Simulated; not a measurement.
# Thickness series of a NbN/SiC/Mo junction, part 7 of 7

Aim: the conductance of NbN/SiC/Mo junctions as the barrier thickens. The lower electrode is NbN rock salt(001), the upper one Mo bcc(001); the barrier is SiC zinc blende(001) (Si and Si faces). In the first transport cell, after relaxation, the nearest pair of electrode and barrier is Nb–Si at 2.75 Å, at a slant, at the lower face and Mo–Si at 2.65 Å, at a slant, at the upper one. All share a net of side 3.111 Å, which strains the lower electrode by -0.5 %, the upper one by -1.2 % and the barrier by +0.4 %, against typed lattice constants near PBE's. The first steps treat the bulk electrodes alone.

PBE DFT, plane waves, PAW files (the session's first sound run).

So far. Step 7 (Conductance, atomic planes in the barrier 7, gap …): G = 8.8e12 S/m² (1/G = 0.113 Ω µm²), 0.22 times the step before of this kind. The largest error estimate is 27 %, from the leads' potential steps. In the worse lead the potential repeats within 24.4 meV, which the program lets pass, though it still puts 27 % of error on the junction's conductance through them. Step 8 (Conductance on a fine mesh, 44 atoms): G = 2.5e12 S/m² (1/G = 0.407 Ω µm²), 0.28 times the step before of this kind.

## (12) Conductance on a fine mesh, 54 atoms

Level of this step: PBE DFT, plane waves, PAW files; ballistic transmission by layer matching between semi-infinite leads.

System of this step: NbN/SiC/Mo. The cell holds 54 atoms: 12 N, 12 Nb, 10 Si, 9 C and 11 Mo. Its edges and angles: a = 3.111 Å, b = 3.111 Å, c = 77.868 Å, α = 90.0°, β = 90.0°, γ = 90.0°. Regions: left electrode, 24 atoms (12 N and 12 Nb); barrier, 19 atoms (10 Si and 9 C); right electrode, 11 atoms (11 Mo). Vacuum lies along c.

Barrier layers are added or taken out in the middle, and the relaxed faces stay.

Input file input.yaml:

```yaml
crystal:
  lattice:
    - [3.111, 0.0, 0.0]
    - [0.0, 3.111, 0.0]
    - [0.0, 0.0, 77.8677377872]
  atoms:
    - { symbol: "N", position: [0.5, 0.5, 0.0898960237] }
    - { symbol: Nb, position: [0.0, 0.0, 0.0898960237] }
    - { symbol: "N", position: [0.0, 0.0, 0.1183623644] }
    - { symbol: Nb, position: [0.5, 0.5, 0.1183623644] }
    - { symbol: "N", position: [0.5, 0.5, 0.1468287052] }
    - { symbol: Nb, position: [0.0, 0.0, 0.1468287052] }
    - { symbol: "N", position: [0.0, 0.0, 0.1752950459] }
    - { symbol: Nb, position: [0.5, 0.5, 0.1752950459] }
    - { symbol: "N", position: [0.5, 0.5, 0.2037613867] }
    - { symbol: Nb, position: [0.0, 0.0, 0.2037613867] }
    - { symbol: "N", position: [0.0, 0.0, 0.2322277274] }
    - { symbol: Nb, position: [0.5, 0.5, 0.2322277274] }
    - { symbol: "N", position: [0.5, 0.5, 0.2606940681] }
    - { symbol: Nb, position: [0.0, 0.0, 0.2606940681] }
    - { symbol: "N", position: [0.0, 0.0, 0.2891604089] }
    - { symbol: Nb, position: [0.5, 0.5, 0.2891604089] }
    - { symbol: "N", position: [0.5, 0.5, 0.3176267496] }
    - { symbol: Nb, position: [0.0, 0.0, 0.3176267496] }
    - { symbol: "N", position: [0.0, 0.0, 0.3460930904] }
    - { symbol: Nb, position: [0.5, 0.5, 0.3460930904] }
    - { symbol: "N", position: [0.5, 0.5, 0.3745594311] }
    - { symbol: Nb, position: [0.0, 0.0, 0.3745594311] }
    - { symbol: "N", position: [0.0, 0.0, 0.4022786854] }
    - { symbol: Nb, position: [0.5, 0.5, 0.4045852263] }
    - { symbol: Si, position: [0.5, 0.0, 0.4336470398] }
    - { symbol: C, position: [0.0, 0.0, 0.4476906298] }
    - { symbol: Si, position: [0.0, 0.5, 0.461627687] }
    - { symbol: C, position: [0.5, 0.5, 0.4756681621] }
    - { symbol: Si, position: [0.5, 0.0, 0.4896619505] }
    - { symbol: C, position: [0.0, 0.0, 0.5036995142] }
    - { symbol: Si, position: [0.0, 0.5, 0.5176933026] }
    - { symbol: C, position: [0.5, 0.5, 0.5317308664] }
    - { symbol: Si, position: [0.5, 0.0, 0.5457246548] }
    - { symbol: C, position: [0.0, 0.0, 0.5597622185] }
    - { symbol: Si, position: [0.0, 0.5, 0.573756007] }
    - { symbol: C, position: [0.5, 0.5, 0.5877935707] }
    - { symbol: Si, position: [0.5, 0.0, 0.6017873591] }
    - { symbol: C, position: [0.0, 0.0, 0.6158249229] }
    - { symbol: Si, position: [0.0, 0.5, 0.6298187113] }
    - { symbol: C, position: [0.5, 0.5, 0.643856275] }
    - { symbol: Si, position: [0.5, 0.0, 0.6577929636] }
    - { symbol: C, position: [0.0, 0.0, 0.6718424347] }
    - { symbol: Si, position: [0.0, 0.5, 0.6869579479] }
    - { symbol: Mo, position: [0.5, 0.0, 0.7059898741] }
    - { symbol: Mo, position: [0.0, 0.5, 0.7254294211] }
    - { symbol: Mo, position: [0.5, 0.0, 0.7459488161] }
    - { symbol: Mo, position: [0.0, 0.5, 0.7664682111] }
    - { symbol: Mo, position: [0.5, 0.0, 0.7869876061] }
    - { symbol: Mo, position: [0.0, 0.5, 0.8075070012] }
    - { symbol: Mo, position: [0.5, 0.0, 0.8280263962] }
    - { symbol: Mo, position: [0.0, 0.5, 0.8485457912] }
    - { symbol: Mo, position: [0.5, 0.0, 0.8690651863] }
    - { symbol: Mo, position: [0.0, 0.5, 0.8895845813] }
    - { symbol: Mo, position: [0.5, 0.0, 0.9101039763] }
kpoints:
  mp_grid: { grid: [10, 10, 1] }
scf:
  occupations: { method: fermi_dirac, width: 0.1 }
  max_iter: 150
hamiltonian:
  xc: pbe
output:
  transmission:
    kmesh: [26, 26]
    e_range: [-0.26, 0.27]
    de: 0.0375
    leads: [[10, 12], [48, 49]]
```

Launch:

```
$ dft run input.yaml --threads 4 --pin off --max-ram 12288MiB --backend cpu --events-out ev --progress --plain --runs-dir out
```

Numbers of over 12 decimals in the logs are rounded to 6 here.

The program printed:

```text
Engine: dft, aarch64-unknown-linux-gnu
Pseudopotentials: kind: paw
Pseudopotential: N, paw, valence charge 5, recommended cutoff 420 eV (normal), N.paw
Pseudopotential: Nb, paw, valence charge 13, recommended cutoff 420 eV (normal), Nb.paw
Pseudopotential: Si, paw, valence charge 4, recommended cutoff 420 eV (normal), Si.paw
Pseudopotential: C, paw, valence charge 4, recommended cutoff 420 eV (normal), C.paw
Pseudopotential: Mo, paw, valence charge 14, recommended cutoff 420 eV (normal), Mo.paw
Functional definition: PBE
  parameter kappa = 0.804
  parameter beta = 0.066725
  exchange = pbe_x(kappa = kappa, mu = beta*pi^2/3)
  correlation = pbe_c(beta = beta)
Crystal: 54 atoms, lattice volume = 753.629 Å³
Basis set: ecut = 420 eV, 14877 PW (Γ)
Bands: 277, of which v1, the nominal top of the filled ones, is band 223 counted from 1 (222 counted from 0)
Symmetry: 4 space group operations
Space group: Pmm2 (ITA 25), of the structure as read, at distance tolerance 9.1e-5 Å
k-points: 36 of 100
Non-local potential: N, projectors of the file, l = 0: 2, l = 1: 2, l = 2: 1
Non-local potential: Nb, projectors of the file, l = 0: 3, l = 1: 2, l = 2: 2, l = 3: 1
Non-local potential: Si, projectors of the file, l = 0: 2, l = 1: 2, l = 2: 2
Non-local potential: C, projectors of the file, l = 0: 2, l = 1: 2, l = 2: 1
Non-local potential: Mo, projectors of the file, l = 0: 3, l = 1: 2, l = 2: 2, l = 3: 1
PAW form: soft (Blöchl's): semilocal exchange-correlation on the pseudo side does not see the compensation charge
PAW one-centre angular grid: N, 110 points (default); XC on 64 Gauss nodes
PAW one-centre angular grid: Nb, 590 points (default); XC on 64 Gauss nodes
PAW one-centre angular grid: Si, 110 points (default); XC on 64 Gauss nodes
PAW one-centre angular grid: C, 110 points (default); XC on 64 Gauss nodes
PAW one-centre angular grid: Mo, 590 points (default); XC on 64 Gauss nodes
Initial density: superposition of atomic densities (neutral atoms: chi_scale 0, normalization atom), corrected by the library's trained network
Initial wavefunctions: pseudopotential atomic-orbital guess
Functional: x = pbe(κ = 0.804, μ = 0.219515), c = pbe(β = 0.066725)
SCF iter   1: F=—  HF=-122390.707848 eV  |F-HF|=—  |Δ(HF+E_count)|=         —  Δρ=9.44e-3  dr2=5.39e1  ethr=1.77e-3  ⟨swp⟩=8.2  Hψ=46428  notcnv=0
preconditioner: auto → LDOS  [metal: Δε(μ)=0.004 eV  Ē_g=7.763 eV  σ=0.100 eV  W_gap=0.01  n_scr=208 (ndim 8)  ℏωp=21.9 eV  f_vac=0.139  D(μ)=20.85/eV (n_scr^D=146)  β→1.0]
SCF iter   2: F=—  HF=-122390.442878 eV  |F-HF|=—  |Δ(HF+E_count)|=   2.65e-1  Δρ=3.10e-3  dr2=1.39e0  ethr=1.77e-3  ⟨swp⟩=1.8  Hψ=11839  notcnv=0  defer=5
SCF iter   3: F=—  HF=-122390.435849 eV  |F-HF|=—  |Δ(HF+E_count)|=   7.03e-3  Δρ=1.69e-3  dr2=1.44e-1  ethr=3.11e-4  ⟨swp⟩=2.9  Hψ=19511  notcnv=0  defer=12
SCF iter   4: F=—  HF=-122390.430140 eV  |F-HF|=—  |Δ(HF+E_count)|=   5.71e-3  Δρ=1.06e-3  dr2=6.79e-2  ethr=3.24e-5  ⟨swp⟩=2.9  Hψ=18889  notcnv=0  defer=10
```

It took 5.2 min on 4 threads of Arm Neoverse V1, shared host; peak memory 7.3 GiB.

Residual by cycle:

cycle, log10 residual and a bar from the least value:
```
        1        1.7 ##############################
        2        0.1 ##############
        3       -0.8 ###
        4       -1.2
```

The run was cut off at its time limit.

After 4 cycles the residual stands at 0.068.

## (13) Conductance, 56 atoms

System of this step: NbN/SiC/Mo. The cell holds 56 atoms: 12 N, 12 Nb, 11 Si, 10 C and 11 Mo. Cell: a = 3.111 Å, b = 3.111 Å, c = 80.050 Å, α = 90.0°, β = 90.0°, γ = 90.0°. Regions: left electrode, 24 atoms (12 N and 12 Nb); barrier, 21 atoms (11 Si and 10 C); right electrode, 11 atoms (11 Mo). Vacuum lies along c.

Barrier layers are added or taken out in the middle, and the relaxed faces stay.

Input file input.yaml:

```yaml
crystal:
  lattice:
    - [3.111, 0.0, 0.0]
    - [0.0, 3.111, 0.0]
    - [0.0, 0.0, 80.0504757669]
  atoms:
    - { symbol: "N", position: [0.5, 0.5, 0.0874448269] }
    - { symbol: Nb, position: [0.0, 0.0, 0.0874448269] }
    - { symbol: "N", position: [0.0, 0.0, 0.1151349754] }
    - { symbol: Nb, position: [0.5, 0.5, 0.1151349754] }
    - { symbol: "N", position: [0.5, 0.5, 0.1428251238] }
    - { symbol: Nb, position: [0.0, 0.0, 0.1428251238] }
    - { symbol: "N", position: [0.0, 0.0, 0.1705152723] }
    - { symbol: Nb, position: [0.5, 0.5, 0.1705152723] }
    - { symbol: "N", position: [0.5, 0.5, 0.1982054207] }
    - { symbol: Nb, position: [0.0, 0.0, 0.1982054207] }
    - { symbol: "N", position: [0.0, 0.0, 0.2258955691] }
    - { symbol: Nb, position: [0.5, 0.5, 0.2258955691] }
    - { symbol: "N", position: [0.5, 0.5, 0.2535857176] }
    - { symbol: Nb, position: [0.0, 0.0, 0.2535857176] }
    - { symbol: "N", position: [0.0, 0.0, 0.281275866] }
    - { symbol: Nb, position: [0.5, 0.5, 0.281275866] }
    - { symbol: "N", position: [0.5, 0.5, 0.3089660145] }
    - { symbol: Nb, position: [0.0, 0.0, 0.3089660145] }
    - { symbol: "N", position: [0.0, 0.0, 0.3366561629] }
    - { symbol: Nb, position: [0.5, 0.5, 0.3366561629] }
    - { symbol: "N", position: [0.5, 0.5, 0.3643463114] }
    - { symbol: Nb, position: [0.0, 0.0, 0.3643463114] }
    - { symbol: "N", position: [0.0, 0.0, 0.3913097442] }
    - { symbol: Nb, position: [0.5, 0.5, 0.3935533926] }
    - { symbol: Si, position: [0.5, 0.0, 0.421822777] }
    - { symbol: C, position: [0.0, 0.0, 0.4354834401] }
    - { symbol: Si, position: [0.0, 0.5, 0.4490404753] }
    - { symbol: C, position: [0.5, 0.5, 0.4626981084] }
    - { symbol: Si, position: [0.5, 0.0, 0.4763103279] }
    - { symbol: C, position: [0.0, 0.0, 0.4899651291] }
    - { symbol: Si, position: [0.0, 0.5, 0.5035773486] }
    - { symbol: C, position: [0.5, 0.5, 0.5172321498] }
    - { symbol: Si, position: [0.5, 0.0, 0.5308443693] }
    - { symbol: C, position: [0.0, 0.0, 0.5444991705] }
    - { symbol: Si, position: [0.0, 0.5, 0.55811139] }
    - { symbol: C, position: [0.5, 0.5, 0.5717661912] }
    - { symbol: Si, position: [0.5, 0.0, 0.5853784107] }
    - { symbol: C, position: [0.0, 0.0, 0.5990332119] }
    - { symbol: Si, position: [0.0, 0.5, 0.6126454314] }
    - { symbol: C, position: [0.5, 0.5, 0.6263002326] }
    - { symbol: Si, position: [0.5, 0.0, 0.6399124521] }
    - { symbol: C, position: [0.0, 0.0, 0.6535672533] }
    - { symbol: Si, position: [0.0, 0.5, 0.66712393] }
    - { symbol: C, position: [0.5, 0.5, 0.6807903138] }
    - { symbol: Si, position: [0.5, 0.0, 0.695493672] }
    - { symbol: Mo, position: [0.0, 0.5, 0.7140066543] }
    - { symbol: Mo, position: [0.5, 0.0, 0.7329161427] }
    - { symbol: Mo, position: [0.0, 0.5, 0.752876035] }
    - { symbol: Mo, position: [0.5, 0.0, 0.7728359272] }
    - { symbol: Mo, position: [0.0, 0.5, 0.7927958195] }
    - { symbol: Mo, position: [0.5, 0.0, 0.8127557118] }
    - { symbol: Mo, position: [0.0, 0.5, 0.832715604] }
    - { symbol: Mo, position: [0.5, 0.0, 0.8526754963] }
    - { symbol: Mo, position: [0.0, 0.5, 0.8726353885] }
    - { symbol: Mo, position: [0.5, 0.0, 0.8925952808] }
    - { symbol: Mo, position: [0.0, 0.5, 0.9125551731] }
kpoints:
  mp_grid: { grid: [10, 10, 1] }
scf:
  occupations: { method: fermi_dirac, width: 0.1 }
  max_iter: 150
hamiltonian:
  xc: pbe
output:
  transmission:
    kmesh: [26, 26]
    e_range: [-0.26, 0.27]
    de: 0.0375
    leads: [[10, 12], [50, 51]]
```

The program printed:

```text
Engine: dft, aarch64-unknown-linux-gnu
Pseudopotentials: kind: paw
Pseudopotential: N, paw, valence charge 5, recommended cutoff 420 eV (normal), N.paw
Pseudopotential: Nb, paw, valence charge 13, recommended cutoff 420 eV (normal), Nb.paw
Pseudopotential: Si, paw, valence charge 4, recommended cutoff 420 eV (normal), Si.paw
Pseudopotential: C, paw, valence charge 4, recommended cutoff 420 eV (normal), C.paw
Pseudopotential: Mo, paw, valence charge 14, recommended cutoff 420 eV (normal), Mo.paw
Functional definition: PBE
  parameter kappa = 0.804
  parameter beta = 0.066725
  exchange = pbe_x(kappa = kappa, mu = beta*pi^2/3)
  correlation = pbe_c(beta = beta)
Crystal: 56 atoms, lattice volume = 774.754 Å³
Basis set: ecut = 420 eV, 15291 PW (Γ)
Bands: 283, of which v1, the nominal top of the filled ones, is band 227 counted from 1 (226 counted from 0)
Symmetry: 4 space group operations
Space group: Pmm2 (ITA 25), of the structure as read, at distance tolerance 9.2e-5 Å
k-points: 36 of 100
Non-local potential: N, projectors of the file, l = 0: 2, l = 1: 2, l = 2: 1
Non-local potential: Nb, projectors of the file, l = 0: 3, l = 1: 2, l = 2: 2, l = 3: 1
Non-local potential: Si, projectors of the file, l = 0: 2, l = 1: 2, l = 2: 2
Non-local potential: C, projectors of the file, l = 0: 2, l = 1: 2, l = 2: 1
Non-local potential: Mo, projectors of the file, l = 0: 3, l = 1: 2, l = 2: 2, l = 3: 1
PAW form: soft (Blöchl's): semilocal exchange-correlation on the pseudo side does not see the compensation charge
PAW one-centre angular grid: N, 110 points (default); XC on 64 Gauss nodes
PAW one-centre angular grid: Nb, 590 points (default); XC on 64 Gauss nodes
PAW one-centre angular grid: Si, 110 points (default); XC on 64 Gauss nodes
PAW one-centre angular grid: C, 110 points (default); XC on 64 Gauss nodes
PAW one-centre angular grid: Mo, 590 points (default); XC on 64 Gauss nodes
Initial density: superposition of atomic densities (neutral atoms: chi_scale 0, normalization atom), corrected by the library's trained network
Initial wavefunctions: pseudopotential atomic-orbital guess
Functional: x = pbe(κ = 0.804, μ = 0.219515), c = pbe(β = 0.066725)
```

The job ended after 2.3 min (4 threads; peak memory 7.7 GiB).

The run was cut off at its time limit.

## (14) Fit against thickness

This step: Fit of the logarithm of the conductance against the barrier's thickness, from PBE DFT, plane waves, PAW files.

No new run: the logarithm is fitted against the thickness.

Numbers from this step:

```yaml
decay_constant_of_the_conductance: 0.64 Å⁻¹
r_m_s_misfit_of_ln_g: 0.06
```

From the end points alone, β = ln(4e+13 / 2.46e+12) / 4.37 Å = 2.79 / 4.37 Å = 0.64 Å⁻¹.

## (15) Outcome

```yaml
1_g_at_8p28_a_gap: 0.0250 Ω um²
1_g_at_12p7_a_gap: 0.407 Ω um²
decay_constant_beta: 0.64 Å⁻¹
```

What this shows: A fit of ln G against d gives β = 0.64 Å⁻¹, and step by step the slopes are 0.69 and 0.58 Å⁻¹. They agree within a fifth, so G falls as one exponential, by a factor of ten every 3.6 Å. At the Fermi level the layers of the barrier in the wide-window run (9 planes) hold from 0.012 to 0.17 states an eV and atom. A semilocal functional narrows gaps, which tends to make the decay too slow. The program's largest error estimate on these conductances is 27 %, from the leads' potential steps, in the run that gave 8.8e12 S/m². No spin-orbit coupling, phonons, disorder or image charges enter; the interfaces are ordered, one cell wide and lattice-matched by strain. Semilocal gaps are too small, which can bring a band edge of the barrier nearer to the Fermi level than it is.

[Logs are printed without paths, hosts, clocks, repeated set-up lines and the standing remarks that a program may print on its own settings, such as how far it seeks lower states.]

[Hosts, paths, dates, database ids (printed as entryN), source tags and the programs' standing remarks are cut or masked in the printed files.]
